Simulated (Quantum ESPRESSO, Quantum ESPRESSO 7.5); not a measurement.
**1T-ZrSe2, 1 layer: vacuum convergence**

Which setting serves for 1T-ZrSe2, 1 layer? The runs below step through one kind of setting.

Main program and level: Quantum ESPRESSO 7.5; plane-wave DFT, PBE, SSSP efficiency pseudopotentials.

## Step 1: Starting point

The cell holds 3 atoms: 2 Se and 1 Zr. Its edges and angles: a = 3.800 Å, b = 3.800 Å, c = 27.463 Å, α = 90.0°, β = 90.0°, γ = 120.0°. It derives from ZrSe2. Vacuum lies along c.

## Step 2: Ground state: 24 Å of vacuum

The first run is the reference of the series.

c0.in reads:

```
&control
  prefix = 'c0'
  outdir = './out'
  pseudo_dir = './pseudo'
  calculation = 'scf'
  tprnfor = .true.
/
&system
  ibrav = 0
  nat = 3
  ntyp = 2
  ecutwfc = 45
  ecutrho = 360
  occupations = 'smearing'
  smearing = 'fd'
  degauss = 0.004
/
&electrons
  conv_thr = 1e-07
  mixing_beta = 0.4
  electron_maxstep = 120
  mixing_mode = 'local-TF'
/
ATOMIC_SPECIES
  Se  78.9710  Se_pbe_v1.uspp.F.UPF
  Zr  91.2240  Zr_pbe_v1.uspp.F.UPF
CELL_PARAMETERS angstrom
  3.80000000000000 0.00000000000000 0.00000000000000
  -1.90000000000000 3.29089653438087 0.00000000000000
  0.00000000000000 0.00000000000000 27.46334616616166
ATOMIC_POSITIONS crystal
  Se  0.666666666667 0.333333333333 0.436946027166
  Zr  0.000000000000 0.000000000000 0.500000000000
  Se  0.333333333333 0.666666666667 0.563053972834
K_POINTS automatic
  6 6 1 0 0 0
```

On the command line:

```sh
OMP_NUM_THREADS=1 mpirun -n 4 pw.x -nk 2 -in c0.in > c0.out
```

Output:

```text
Program PWSCF v.7.5 starts
[citation notice left out]

     Parallel version (MPI & OpenMP), running on       4 processor cores
     Number of MPI processes:                 4
     Threads/MPI process:                     1

     MPI processes distributed on     1 nodes
[...]
Current dimensions of program PWSCF are:
     Max number of different atomic species (ntypx) = 10
     Max number of k-points (npk) =  40000
     Max angular momentum in pseudopotentials (lmaxx) =  4
     Message from routine setup:
     using ibrav=0 with symmetry is DISCOURAGED, use correct ibrav instead

     K-points division:     npool     =       2
     R & G space division:  proc/nbgrp/npool/nimage =       2
     Subspace diagonalization in iterative solution of the eigenvalue problem:
     a serial algorithm will be used

     Parallelization info
     --------------------
     sticks:   dense  smooth     PW     G-vecs:    dense   smooth      PW
     Min         642     324     98               133768    47364    7615
     Max         643     325    101               133785    47369    7620
     Sum        1285     649    199               267553    94733   15235

     Using Slab Decomposition

     bravais-lattice index     =            0
     lattice parameter (alat)  =       7.1810  a.u.
     unit-cell volume          =    2317.6501 (a.u.)^3
     number of atoms/cell      =            3
     number of atomic types    =            2
     number of electrons       =        24.00
     number of Kohn-Sham states=           16
     kinetic-energy cutoff     =      45.0000  Ry
     charge density cutoff     =     360.0000  Ry
     scf convergence threshold =      1.0E-07
     mixing beta               =       0.4000
     number of iterations used =            8  local-TF  mixing
     Exchange-correlation= SLA  PW   PBE  PBE
                           (   1   4   3   4   0   0   0)

     celldm(1)=   7.180959  celldm(2)=   0.000000  celldm(3)=   0.000000
     celldm(4)=   0.000000  celldm(5)=   0.000000  celldm(6)=   0.000000

     crystal axes: (cart. coord. in units of alat)
               a(1) = (   1.000000   0.000000   0.000000 )
               a(2) = (  -0.500000   0.866025   0.000000 )
               a(3) = (   0.000000   0.000000   7.227196 )

     reciprocal axes: (cart. coord. in units 2 pi/alat)
               b(1) = (  1.000000  0.577350 -0.000000 )
               b(2) = (  0.000000  1.154701  0.000000 )
               b(3) = (  0.000000 -0.000000  0.138366 )

     PseudoPot. # 1 for Se read from file:
     ./pseudo/Se_pbe_v1.uspp.F.UPF
     Pseudo is Ultrasoft + core correction, Zval =  6.0
     Generated by new atomic code, or converted to UPF format
     Using radial grid of  877 points,  6 beta functions with:
                l(1) =   0
                l(2) =   0
                l(3) =   1
                l(4) =   1
                l(5) =   2
                l(6) =   2
     Q(r) pseudized with  8 coefficients,  rinner =    1.300   1.300   1.300
                                                       1.300   1.300

     PseudoPot. # 2 for Zr read from file:
     ./pseudo/Zr_pbe_v1.uspp.F.UPF
     Pseudo is Ultrasoft + core correction, Zval = 12.0
     Generated by new atomic code, or converted to UPF format
     Using radial grid of  887 points,  6 beta functions with:
                l(1) =   0
                l(2) =   0
                l(3) =   1
                l(4) =   1
                l(5) =   2
                l(6) =   2
     Q(r) pseudized with  6 coefficients,  rinner =    1.200   1.200   1.200
                                                       1.200   1.200

     atomic species   valence    mass     pseudopotential
     Se                6.00    78.97100     Se( 1.00)
     Zr               12.00    91.22400     Zr( 1.00)

     12 Sym. Ops., with inversion, found

   Cartesian axes

     site n.     atom                  positions (alat units)
         1        Se     tau(   1) = (   0.5000000   0.2886751   3.1578947  )
         2        Zr     tau(   2) = (   0.0000000   0.0000000   3.6135982  )
         3        Se     tau(   3) = (  -0.0000000   0.5773503   4.0693016  )

     number of k points=     7  Fermi-Dirac smearing, width (Ry)=  0.0040
                       cart. coord. in units 2pi/alat
        k(    1) = (   0.0000000   0.0000000   0.0000000), wk =   0.0555556
        k(    2) = (   0.0000000   0.1924501   0.0000000), wk =   0.3333333
        k(    3) = (   0.0000000   0.3849002   0.0000000), wk =   0.3333333
        k(    4) = (   0.0000000  -0.5773503   0.0000000), wk =   0.1666667
        k(    5) = (   0.1666667   0.2886751   0.0000000), wk =   0.3333333
        k(    6) = (   0.1666667   0.4811252   0.0000000), wk =   0.6666667
        k(    7) = (   0.3333333   0.5773503   0.0000000), wk =   0.1111111

     Dense  grid:   267553 G-vectors     FFT dimensions: (  45,  45, 320)

     Smooth grid:    94733 G-vectors     FFT dimensions: (  32,  32, 225)

     Estimated max dynamical RAM per process >     291.35 MB

     Estimated total dynamical RAM >       1.07 GB

     Initial potential from superposition of free atoms

     starting charge      23.9977, renormalised to      24.0000

     negative rho (up, down):  6.219E-02 0.000E+00
     Starting wfcs are   21 randomized atomic wfcs

     total cpu time spent up to now is        1.4 secs

     per-process dynamical memory:    80.9 Mb

     Self-consistent Calculation

     iteration #  1     ecut=    45.00 Ry     beta= 0.40
     Davidson diagonalization with overlap
     ethr =  1.00E-02,  avg # of iterations =  2.0

     Threshold (ethr) on eigenvalues was too large:
     Diagonalizing with lowered threshold

     Davidson diagonalization with overlap
     ethr =  6.77E-04,  avg # of iterations =  2.0

     negative rho (up, down):  6.202E-02 0.000E+00

     total cpu time spent up to now is        3.1 secs

     total energy              =    -186.64924921 Ry
     estimated scf accuracy    <       0.15755648 Ry

     iteration #  2     ecut=    45.00 Ry     beta= 0.40
[...]
negative rho (up, down):  6.264E-02 0.000E+00

[...]
total energy              =    -186.63219682 Ry
     estimated scf accuracy    <       0.06247959 Ry

     iteration #  3     ecut=    45.00 Ry     beta= 0.40
[...]
negative rho (up, down):  6.383E-02 0.000E+00

[...]
total energy              =    -186.63988090 Ry
     estimated scf accuracy    <       0.01250853 Ry

     iteration #  4     ecut=    45.00 Ry     beta= 0.40
[...]
negative rho (up, down):  6.445E-02 0.000E+00

[...]
total energy              =    -186.63892031 Ry
     estimated scf accuracy    <       0.01124135 Ry

     iteration #  5     ecut=    45.00 Ry     beta= 0.40
[...]
negative rho (up, down):  6.376E-02 0.000E+00

[...]
total energy              =    -186.63999214 Ry
     estimated scf accuracy    <       0.00105144 Ry

     iteration #  6     ecut=    45.00 Ry     beta= 0.40
[...]
negative rho (up, down):  6.404E-02 0.000E+00

[...]
total energy              =    -186.63961127 Ry
     estimated scf accuracy    <       0.00506291 Ry

     iteration #  7     ecut=    45.00 Ry     beta= 0.40
[...]
negative rho (up, down):  6.397E-02 0.000E+00

[...]
total energy              =    -186.64006557 Ry
     estimated scf accuracy    <       0.00041417 Ry

     iteration #  8     ecut=    45.00 Ry     beta= 0.40
[...]
negative rho (up, down):  6.813E-02 0.000E+00

[...]
total energy              =    -186.64008353 Ry
     estimated scf accuracy    <       0.00025947 Ry

     iteration #  9     ecut=    45.00 Ry     beta= 0.40
[...]
negative rho (up, down):  6.714E-02 0.000E+00

[...]
total energy              =    -186.64008302 Ry
     estimated scf accuracy    <       0.00010144 Ry

     iteration # 10     ecut=    45.00 Ry     beta= 0.40
[...]
negative rho (up, down):  6.678E-02 0.000E+00

[...]
total energy              =    -186.64005428 Ry
     estimated scf accuracy    <       0.00013070 Ry

     iteration # 11     ecut=    45.00 Ry     beta= 0.40
[...]
negative rho (up, down):  6.473E-02 0.000E+00

[...]
total energy              =    -186.64007312 Ry
     estimated scf accuracy    <       0.00015457 Ry

     iteration # 12     ecut=    45.00 Ry     beta= 0.40
[...]
negative rho (up, down):  6.426E-02 0.000E+00

[...]
total energy              =    -186.64008447 Ry
     estimated scf accuracy    <       0.00000372 Ry

     iteration # 13     ecut=    45.00 Ry     beta= 0.40
[...]
negative rho (up, down):  6.415E-02 0.000E+00

[...]
total energy              =    -186.64008714 Ry
     estimated scf accuracy    <       0.00000559 Ry

     iteration # 14     ecut=    45.00 Ry     beta= 0.40
[...]
negative rho (up, down):  6.409E-02 0.000E+00

[...]
End of self-consistent calculation

          k = 0.0000 0.0000 0.0000 ( 11889 PWs)   bands (ev):

   -52.3829 -30.3453 -30.2794 -30.2794 -15.3457 -14.7275  -6.6126  -4.6398
    -4.6398  -3.9652  -2.5650  -2.5650  -1.5309  -1.5309  -1.3953   1.1765

          k = 0.0000 0.1925 0.0000 ( 11821 PWs)   bands (ev):

   -52.3803 -30.3369 -30.3179 -30.2881 -15.1432 -14.6796  -6.2892  -5.3257
    -4.5679  -4.1196  -3.5751  -3.1590  -1.7199  -0.9067  -0.8476   0.5351

          k = 0.0000 0.3849 0.0000 ( 11789 PWs)   bands (ev):

   -52.3751 -30.3942 -30.3196 -30.3054 -14.7339 -14.5403  -6.2333  -5.7412
    -5.2731  -4.6347  -4.0175  -3.5166  -2.2191  -0.3557  -0.2254   1.3290

          k = 0.0000-0.5774 0.0000 ( 11850 PWs)   bands (ev):

   -52.3725 -30.4316 -30.3141 -30.3111 -14.6105 -14.3569  -6.8528  -5.7307
    -5.2089  -4.7644  -4.2337  -3.5238  -2.4284  -0.1131   0.2666   1.4824

          k = 0.1667 0.2887 0.0000 ( 11824 PWs)   bands (ev):

   -52.3764 -30.3677 -30.3246 -30.3081 -14.8197 -14.6000  -5.8648  -5.7055
    -5.2654  -4.4483  -4.2854  -3.6296  -1.4231  -1.1269  -0.1278   0.7108

          k = 0.1667 0.4811 0.0000 ( 11794 PWs)   bands (ev):

   -52.3725 -30.4118 -30.3343 -30.3111 -14.5508 -14.4241  -6.4431  -5.7839
    -5.0408  -4.9385  -4.5679  -4.2133  -1.5620  -0.5063   0.1093   0.9287

[...]
the Fermi energy is    -2.5127 ev

!    total energy              =    -186.64008781 Ry
     estimated scf accuracy    <       0.00000005 Ry
     smearing contrib. (-TS)   =      -0.00061043 Ry
     internal energy E=F+TS    =    -186.63947738 Ry

     The total energy is F=E-TS. E is the sum of the following terms:
     one-electron contribution =    -994.05920320 Ry
     hartree contribution      =     496.45667789 Ry
     xc contribution           =     -77.01676326 Ry
     ewald contribution        =     387.97981119 Ry

     convergence has been achieved in  14 iterations

     negative rho (up, down):  6.409E-02 0.000E+00

     Forces acting on atoms (cartesian axes, Ry/au):

     atom    1 type  1   force =     0.00000000   -0.00000000    0.05155014
     atom    2 type  2   force =     0.00000000    0.00000000    0.00000000
     atom    3 type  1   force =     0.00000000    0.00000000   -0.05155014

     Total force =     0.072903     Total SCF correction =     0.000104

[...]
=------------------------------------------------------------------------------=
   JOB DONE.
=------------------------------------------------------------------------------=
```

The job ended after 20 s (4 MPI ranks of AMD EPYC 9R45, shared host; peak memory 1.2 GiB).

Numbers from this step:

```
free energy                          : -2539.3678 eV
energy at zero smearing              : -2539.3636 eV
Fermi energy                         : -2.513 eV
valence top, on the run's zero       : -2.565 eV
conduction bottom, on the run's zero : -2.428 eV
gap by band count                    : 0.1365 eV
```

The program's own clock; routines nest. Time by routine:

```
  routine  wall time (s)  calls
    PWSCF          19.01      1
electrons          17.11      1
 sum_band           5.77     15
     newd           4.92     15
  c_bands           3.07     15
  cegterg           2.72     60
  mix_rho           2.57     15
    h_psi           2.22    206
     fftw           2.08   5574
 vloc_psi           1.86    206
     ffts           1.76   1629
 init_run           1.26      1
 v_of_rho           1.11     15
      fft            0.9    205
```

The run needed 14 iterations to bring the estimated error under 1e-07 Ry; the largest force on any atom, held or free, is 1.33 eV/Å.

## Step 3: Potential by pp.x

plot_num = 11 writes the bare and Hartree potential. It leaves out exchange and correlation, which fade slowly, so it flattens close to the surface.

c0.pot.in reads:

```
&inputpp
  prefix = 'c0'
  outdir = './out'
  filplot = 'c0.pot.dat'
  plot_num = 11
/
```

On the command line:

```sh
OMP_NUM_THREADS=1 mpirun -n 4 pp.x -in c0.pot.in > c0.pot.out
```

Output:

```text
[banner, memory and clock lines left out]
Program POST-PROC v.7.5 starts

          URL

     ./out/c0.save/

     IMPORTANT: XC functional enforced from input :
     Exchange-correlation= PBE
                           (   1   4   3   4   0   0   0)
     Any further DFT definition will be discarded
     Please, verify this is what you really want

     negative rho (up, down):  6.409E-02 0.000E+00

     Calling punch_plot, plot_num =  11
     Writing data to file  c0.pot.dat
     Message from routine chdens:
     namelist plot not found or invalid, exiting
```

Run time: 1.8 s. Hardware: 4 MPI ranks; peak memory 0.25 GiB.

Numbers from this step:

```
potential in the middle of the vacuum, over the valence top : 5.464 eV
```

Electrostatic potential energy of an electron; zero at the highest filled level of the SCF mesh. Potential energy, planar mean against z:

z (Å), potential energy, planar mean (eV) and a bar from the least value:
```
        0        5.5 ##############################
        1        5.5 ##############################
        2        5.5 ##############################
        3        5.5 ##############################
        4        5.5 ##############################
        5        5.5 ##############################
        6        5.5 ##############################
        7        5.5 ##############################
        8        5.5 ##############################
        9        5.5 ##############################
       10        5.4 ##############################
       11        3.5 ###########################
       12      -10.8 #######
       13       -4.8 ###############
       14      -15.7 
       15       -6.2 #############
       16       -2.5 ###################
       17        5.1 #############################
       18        5.4 ##############################
       19        5.5 ##############################
       20        5.5 ##############################
       21        5.5 ##############################
       22        5.5 ##############################
       23        5.5 ##############################
       24        5.5 ##############################
       25        5.5 ##############################
       26        5.5 ##############################
       27        5.5 ##############################
```

Inside the slab this potential holds the local part of the pseudopotentials, which can be repulsive at the nuclei; only its value in the vacuum has a meaning of its own.

## Step 4: SCF with pw.x: 18 Å of vacuum

c2.in is the input of step 2 with these lines changed:

```diff
@@ -1,3 +1,3 @@
 &control
-  prefix = 'c0'
+  prefix = 'c2'
   outdir = './out'
@@ -29,7 +29,7 @@
   -1.90000000000000 3.29089653438087 0.00000000000000
-  0.00000000000000 0.00000000000000 27.46334616616166
+  0.00000000000000 0.00000000000000 21.46334616616166
 ATOMIC_POSITIONS crystal
-  Se  0.666666666667 0.333333333333 0.436946027166
+  Se  0.666666666667 0.333333333333 0.419319519441
   Zr  0.000000000000 0.000000000000 0.500000000000
-  Se  0.333333333333 0.666666666667 0.563053972834
+  Se  0.333333333333 0.666666666667 0.580680480559
 K_POINTS automatic
```

On the command line:

```sh
OMP_NUM_THREADS=1 mpirun -n 4 pw.x -nk 2 -in c2.in > c2.out
```

Output:

```text
[banner, memory and clock lines left out]
Program PWSCF v.7.5 starts
[...]
Message from routine setup:
[...]
number of electrons       =        24.00
     number of Kohn-Sham states=           16
     kinetic-energy cutoff     =      45.0000  Ry
     charge density cutoff     =     360.0000  Ry
[...]
number of k points=     7  Fermi-Dirac smearing, width (Ry)=  0.0040
[...]
Dense  grid:   209165 G-vectors     FFT dimensions: (  45,  45, 250)
[...]
negative rho (up, down):  6.216E-02 0.000E+00
     Starting wfcs are   21 randomized atomic wfcs
[...]
negative rho (up, down):  6.178E-02 0.000E+00
[...]
estimated scf accuracy    <       0.15757421 Ry
[...]
negative rho (up, down):  6.227E-02 0.000E+00
[...]
estimated scf accuracy    <       0.06259775 Ry
[...]
negative rho (up, down):  6.391E-02 0.000E+00
[...]
estimated scf accuracy    <       0.01244078 Ry
[...]
negative rho (up, down):  6.455E-02 0.000E+00
[...]
estimated scf accuracy    <       0.01094628 Ry
[...]
negative rho (up, down):  6.366E-02 0.000E+00
[...]
estimated scf accuracy    <       0.00094640 Ry
[...]
negative rho (up, down):  6.403E-02 0.000E+00
[...]
estimated scf accuracy    <       0.00452667 Ry
[...]
negative rho (up, down):  6.394E-02 0.000E+00
[...]
estimated scf accuracy    <       0.00031041 Ry
[...]
negative rho (up, down):  6.642E-02 0.000E+00
[...]
estimated scf accuracy    <       0.00019560 Ry
[...]
negative rho (up, down):  6.494E-02 0.000E+00
[...]
estimated scf accuracy    <       0.00004054 Ry
[...]
negative rho (up, down):  6.462E-02 0.000E+00
[...]
estimated scf accuracy    <       0.00004562 Ry
[...]
negative rho (up, down):  6.407E-02 0.000E+00
[...]
estimated scf accuracy    <       0.00001155 Ry
[...]
negative rho (up, down):  6.407E-02 0.000E+00
[...]
estimated scf accuracy    <       0.00000091 Ry
[...]
negative rho (up, down):  6.407E-02 0.000E+00
[...]
the Fermi energy is    -1.7013 ev
!    total energy              =    -186.64008783 Ry
     estimated scf accuracy    <       0.00000003 Ry
     smearing contrib. (-TS)   =      -0.00061026 Ry
     internal energy E=F+TS    =    -186.63947757 Ry
[...]
one-electron contribution =    -698.54650256 Ry
     hartree contribution      =     349.41549850 Ry
     xc contribution           =     -77.01681290 Ry
     ewald contribution        =     239.50833938 Ry
     convergence has been achieved in  13 iterations
     negative rho (up, down):  6.407E-02 0.000E+00
[...]
Total force =     0.072972     Total SCF correction =     0.000178
[...]
```

It took 14 s on 4 MPI ranks; peak memory 0.98 GiB.

Numbers from this step:

| Item | Value |
| --- | --- |
| Fermi energy | -1.701 eV |
| valence top, on the run's zero | -1.754 eV |
| conduction bottom, on the run's zero | -1.617 eV |
| gap by band count | 0.1366 eV |

The program's own clock; routines nest. Time by routine:

```
  routine  wall time (s)  calls
    PWSCF           13.6      1
electrons          12.03      1
 sum_band            4.2     14
     newd           3.54     14
  c_bands           2.06     14
  cegterg           1.82     56
  mix_rho           1.61     14
    h_psi           1.44    198
     fftw            1.3   5304
 vloc_psi           1.18    198
     ffts           1.16   1494
 init_run           1.05      1
 v_of_rho           0.85     14
      fft            0.5    192
```

## Step 5: Electrostatic potential

c2.pot.in reads:

```
&inputpp
  prefix = 'c2'
  outdir = './out'
  filplot = 'c2.pot.dat'
  plot_num = 11
/
```

On the command line:

```sh
OMP_NUM_THREADS=1 mpirun -n 4 pp.x -in c2.pot.in > c2.pot.out
```

Run time: 1.4 s. Hardware: 4 MPI ranks; peak memory 0.2 GiB.

Counted from each run's own zero (the valence top), the vacuum level differs from the first run's by -1 meV.

(Continued in part 2 of 2.)

[Logs are printed without paths, hosts, clocks, repeated set-up lines and the standing remarks that a program may print on its own settings, such as how far it seeks lower states.]

[Hosts, paths, dates, database ids (printed as entryN), source tags and the programs' standing remarks are cut or masked in the printed files.]

[Maps of the electrostatic potential energy from the unnamed code leave out the sawtooth potential of an applied field or a dipole correction, so their vacuum need not be flat; planar profiles and work functions include it.]
